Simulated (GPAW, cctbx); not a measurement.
# Bonding in Ca3TlP as X-rays see it

Question: by how much does bonding change the X-ray structure factors of Ca3TlP, how firmly does DFT give the change, and what does a routine refinement make of it?

The start was made by putting kin elements into a known structure type; the compound need not exist, or be stable, in this form. All numbers below are calculated.

## Step 1: Relax the structure

The density hangs on the geometry, so cell and atoms are relaxed first, with the symmetry held. The cutoff is set higher than for the density because stress converges slowly with plane waves.

Settings: GPAW 26.7.0, PBE, 570 eV, 4×4×4 k-points, Fermi–Dirac width 0.1 eV, BFGS to 0.03 eV/Å.

```text
cell
1.0
     5.072000000    0.000000000    0.000000000
     0.000000000    5.072000000    0.000000000
     0.000000000    0.000000000    5.072000000
Tl Ca P
1 3 1
Direct
0.000000000 0.000000000 0.000000000
0.000000000 0.500000000 0.500000000
0.500000000 0.000000000 0.500000000
0.500000000 0.500000000 0.000000000
0.500000000 0.500000000 0.500000000
```

```console
$ OMP_NUM_THREADS=1 mpirun -n 4 gpaw python run.py > gpaw.log
```

```text
BFGS:    0      -16.144785        2.042885
BFGS:    1      -16.316221        1.861865
BFGS:    2      -16.962457        1.016486
BFGS:    3      -17.259185        0.305731
BFGS:    4      -17.293473        0.037701
BFGS:    5      -17.294303        0.001961
cell  5.4975 5.4975 5.4975  90.00 90.00 90.00
volume 166.147 A^3, largest force 0.000 eV/A, largest stress 0.01 GPa
```

The cell moved far, while the k-mesh and basis were chosen for the start, so the final shape may be somewhat biased.

After 5 steps the volume has changed by +27.3 % and the energy by -1.150 eV; the largest stress left is 0.01 GPa. It took 38 s on 4 cores of Arm Neoverse V2 (shared host), peak memory 0.9 GiB.

Relaxed structure: Pm-3m (no. 221), a = 5.4975 Å, b = 5.4975 Å, c = 5.4975 Å, α = 90.00°, β = 90.00°, γ = 90.00°.

```
atom  mult.    x    y    z
 Tl1      1    0    0    0
 Ca1      3    0  1/2  1/2
  P1      1  1/2  1/2  1/2
```

## Step 2: Density and charge transfer

X-rays see the whole electron density, so the PAW density is rebuilt with its core regions. Subtracting spherical free atoms from the same code cancels the cores and leaves the deformation density Δρ, the part due to bonding.

Settings: PBE, 450 eV, 4×4×4 k-points, Fermi–Dirac width 0.1 eV; primitive cell of 5 atoms.

```console
$ OMP_NUM_THREADS=1 mpirun -n 4 gpaw python run.py > gpaw.log
```

```text
|iter:   1|       0s |  -17.936126 | +0.12 |       |
|iter:   2|       0s |  -17.936795 | -1.15 | -1.21 |
|iter:   3|       1s |  -17.192630 | -1.11 | -1.26 |
...
|iter:   9|       4s |  -17.169793c| -6.46 | -4.03c|
|iter:  10|       4s |  -17.169792c| -7.13 | -4.74c|
|iter:  11|       5s |  -17.169793c| -7.76c| -5.05c|
```

```text
grid (54, 54, 54)  electrons 156.000  moved by bonding 1.161 e
deformation density beyond 0.5 A of the nuclei: max 0.098, min -0.032 e/A^3
atom        x       y       z   Voronoi charge  moment
Tl1    0.0000  0.0000  0.0000     -0.153       0.00
Ca2    0.0000  0.5000  0.5000      0.228       0.00
Ca3    0.5000  0.0000  0.5000      0.228       0.00
Ca4    0.5000  0.5000  0.0000      0.228       0.00
P 5    0.5000  0.5000  0.5000     -0.532       0.00
mean inner potential of superposed free atoms 13.248 V
total magnetic moment 0.000 muB
```

Deformation density in a plane through the shortest contact of the Ca atom at the origin, in 0.01 e/Å³ (clipped at ±99); x from -1.6 to 4.3 Å, y from 2.4 down to -2.4 Å:

```text
  0   0   1   1   1   1   1   0   0  -1  -1  -2  -1  -1   0   0
 -1   0   0   0   0   0   0   0  -1  -1  -1  -1  -1  -1  -1   0
  0  -1  -1  -1  -1  -1  -1  -1   0   0   1   1   1   0   0  -1
  1  -1  -2  -2  -1  -2  -2  -1   1   3   4   4   4   3   1  -1
  3   0  -1   0   3   0  -1   0   3   5   4   3   4   5   3   0
  5   2   1   3   .   2   2   2   5   4  -2   .  -2   5   5   2
  6   4   5   .   .   .   6   4   6   3   .   .   .   4   6   4
  5   2   1   3   .   2   2   2   5   4  -2   .  -2   5   5   2
  3   0  -1   0   3   0  -1   0   3   5   4   3   4   5   3   0
  1  -1  -2  -2  -1  -2  -2  -1   1   3   4   4   4   3   1  -1
  0  -1  -1  -1  -1  -1  -1  -1   0   0   1   1   1   0   0  -1
 -1   0   0   0   0   0   0   0  -1  -1  -1  -1  -1  -1  -1   0
  0   0   1   1   1   1   1   0   0  -1  -1  -2  -1  -1   0   0
```

Atoms in or within 0.15 Å of the plane: Ca (0.0, 0.0), P (2.8, 0.0) Å. Dots mark points within about 0.45 Å of a nucleus; large values next to them are atomic features.

P gains most (-0.53 e) and Ca loses most (+0.23 e), as electronegativity suggests. Such charges fall far short of formal ones, since overlapping free atoms already put density on their neighbours. Along the shortest contact from the Ca atom at the map's origin, Ca–P at 2.75 Å, Δρ is +0.05 e/Å³ at the midpoint and highest, +0.10, 0.57 Å from Ca (points within 0.5 Å of a nucleus left out): little piles up between the atoms. Point values carry grid noise of about 0.01 e/Å³. The run needed 11 iterations, 9 s.

## Step 3: From the density to structure factors

The Fourier components of Δρ, added to those of the free atoms, give the static X-ray structure factors; the Mott–Bethe relation turns them into the Fourier components V of the potential that fast electrons feel.

```text
static structure factors of the conventional cell: F in electrons, V (Mott-Bethe) in volts
   h  k  l      d  |F| table  |F| free   |F| DFT   change   |V| free  |V| DFT  change %
   0  1  0  5.4975    46.351    46.242    45.880   -0.362     0.202    0.100    -50.5
   0  1  1  3.8873    70.497    70.452    70.807    0.355     2.313    2.165     -6.4
   1  1  1  3.1740   107.393   107.392   107.236   -0.156     5.172    5.215      0.8
   0  2  0  2.7488   125.493   125.502   125.768    0.266     6.357    6.301     -0.9
   0  2  1  2.4586    44.097    44.047    43.896   -0.150     0.326    0.351      7.7
   1  2  1  2.2443    63.138    63.125    62.822   -0.303     1.789    1.831      2.4
   0  2  2  1.9437   111.771   111.760   111.781    0.021     4.611    4.608     -0.0
   1  2  2  1.8325    41.675    41.626    41.732    0.106     0.405    0.395     -2.4
   0  3  0  1.8325    41.675    41.626    41.654    0.027     0.405    0.403     -0.6
   0  3  1  1.7385    58.651    58.616    58.499   -0.117     1.449    1.459      0.7
   1  3  1  1.6576    87.269    87.257    87.422    0.165     2.937    2.924     -0.4
   2  2  2  1.5870   102.333   102.330   102.266   -0.064     3.729    3.733      0.1
   0  3  2  1.5247    39.603    39.558    39.624    0.066     0.413    0.409     -1.0
   1  3  2  1.4693    55.392    55.340    55.306   -0.034     1.230    1.232      0.2
```

The largest X-ray change is -0.36 e on 010, 0.8 % of |F|. For electrons V goes as (Z − F)/g², so a change of F counts against Z − F, which is small at low angle and wherever the atoms' terms cancel: |V| of 010 moves by -50.5 % (0.20 to 0.10 V) against -0.8 % in |F|. These compare absolute values; so weak a component may also change sign. The last three rows change by 0.07 e or less, against 0.36 e at the top: the effect is concentrated at low angle. The tabulated Hartree–Fock atoms differ from the free DFT atoms by up to 0.11 e, so the choice of reference atom matters too.

## Step 4: Which functional?

The same geometry is run with other functionals, to see whether the bonding signal is larger than the spread between approximations. Free atoms are LDA for LDA and PBE otherwise; meta-GGAs and hybrids keep PBE cores. Any other changed setting is in the row's label.

```csv
run,ΔF 010 (e),ΔF 011 (e),ΔF 121 (e),q(P) (e),moved (e),time
PBE,-0.362,+0.355,-0.303,-0.532,1.161,9 s
LDA,-0.348,+0.353,-0.301,-0.513,1.142,8.4 s
r2SCAN,-0.336,+0.417,-0.319,-0.593,1.302,50 s
```

At the base's settings ΔF(010) spans -0.362 to -0.336 e, a spread of 7 % of the PBE value; over the three listed reflections the spread is at most 18 %, so sign and size hold across the functionals. Times are from shared hosts.

## Step 5: Refining ordinary atoms against data with bonding

Routine crystallography fits spherical atoms. To see the bias, intensities are simulated from tabulated atoms plus the DFT change ΔF, so that bonding alone can misfit (7688 reflections of the full sphere, merged to the counts below, to 0.45 Å, 0.5 % proportional noise plus counting noise, assumed isotropic U as listed, Δρ smeared by the mean U) and refined with cctbx over different ranges.

| range | data | R1 | GooF | U Tl1 (true 0.0038) | U Ca1 (true 0.0065) | U P1 (true 0.0071) | largest shift (Å) | Δρ max, min (e/Å³) |
| --- | --- | --- | --- | --- | --- | --- | --- | --- |
| all data | 240 | 0.0016 | 1.20 | 0.0038 | 0.0065 | 0.0071 | 0.0000 | 0.19, -0.10 |
| low resolution, d > 0.84 | 49 | 0.0019 | 1.87 | 0.0038 | 0.0065 | 0.0070 | 0.0000 | 0.10, -0.05 |
| high order, d < 0.75 | 175 | 0.0015 | 0.96 | 0.0038 | 0.0065 | 0.0071 | 0.0000 | 0.12, -0.13 |
| occupancies free, d > 0.7 | 76 | 0.0017 | 1.63 | 0.0038 | 0.0066 | 0.0070 | 0.0000 | 0.11, -0.07 |

With all data GooF is 1.20, diluted by the many high-angle data; the misfit shows at low resolution; the top residual peak lies 1.32 Å from P and 1.43 Å from Ca, between them. No U is off by more than 3 s.u. at low resolution. Symmetry fixes every coordinate, so the shifts are zero by construction. With Tl1 held at 1 and the scale free, the other occupancies refine to Ca1 1.002(0.002) and P1 1.000(0.004), within three s.u. of full.

## Step 6: Answer

Bonding moves 1.16 e in the primitive cell of Ca3TlP and changes the structure factors of the conventional cell in the table above by at most 0.36 e (010, 0.8 %). The shortest bond, Ca–P, has Δρ = +0.05 e/Å³ at its midpoint. At the base's settings ΔF(010) spans -0.362 to -0.336 e, a spread of 7 % of the PBE value; over the three listed reflections the spread is at most 18 %, so sign and size hold across the functionals. With all data GooF is 1.20, diluted by the many high-angle data. Limits: static density, frozen cores, no spin–orbit coupling.

[Outputs are excerpts: Python notices, other lines and further rows are left out; steps that failed or that the build refused (PBEsol, TPSS) are not shown.]

[Logs are printed without paths, hosts, clocks, repeated set-up lines and the standing remarks that a program may print on its own settings, such as how far it seeks lower states.]
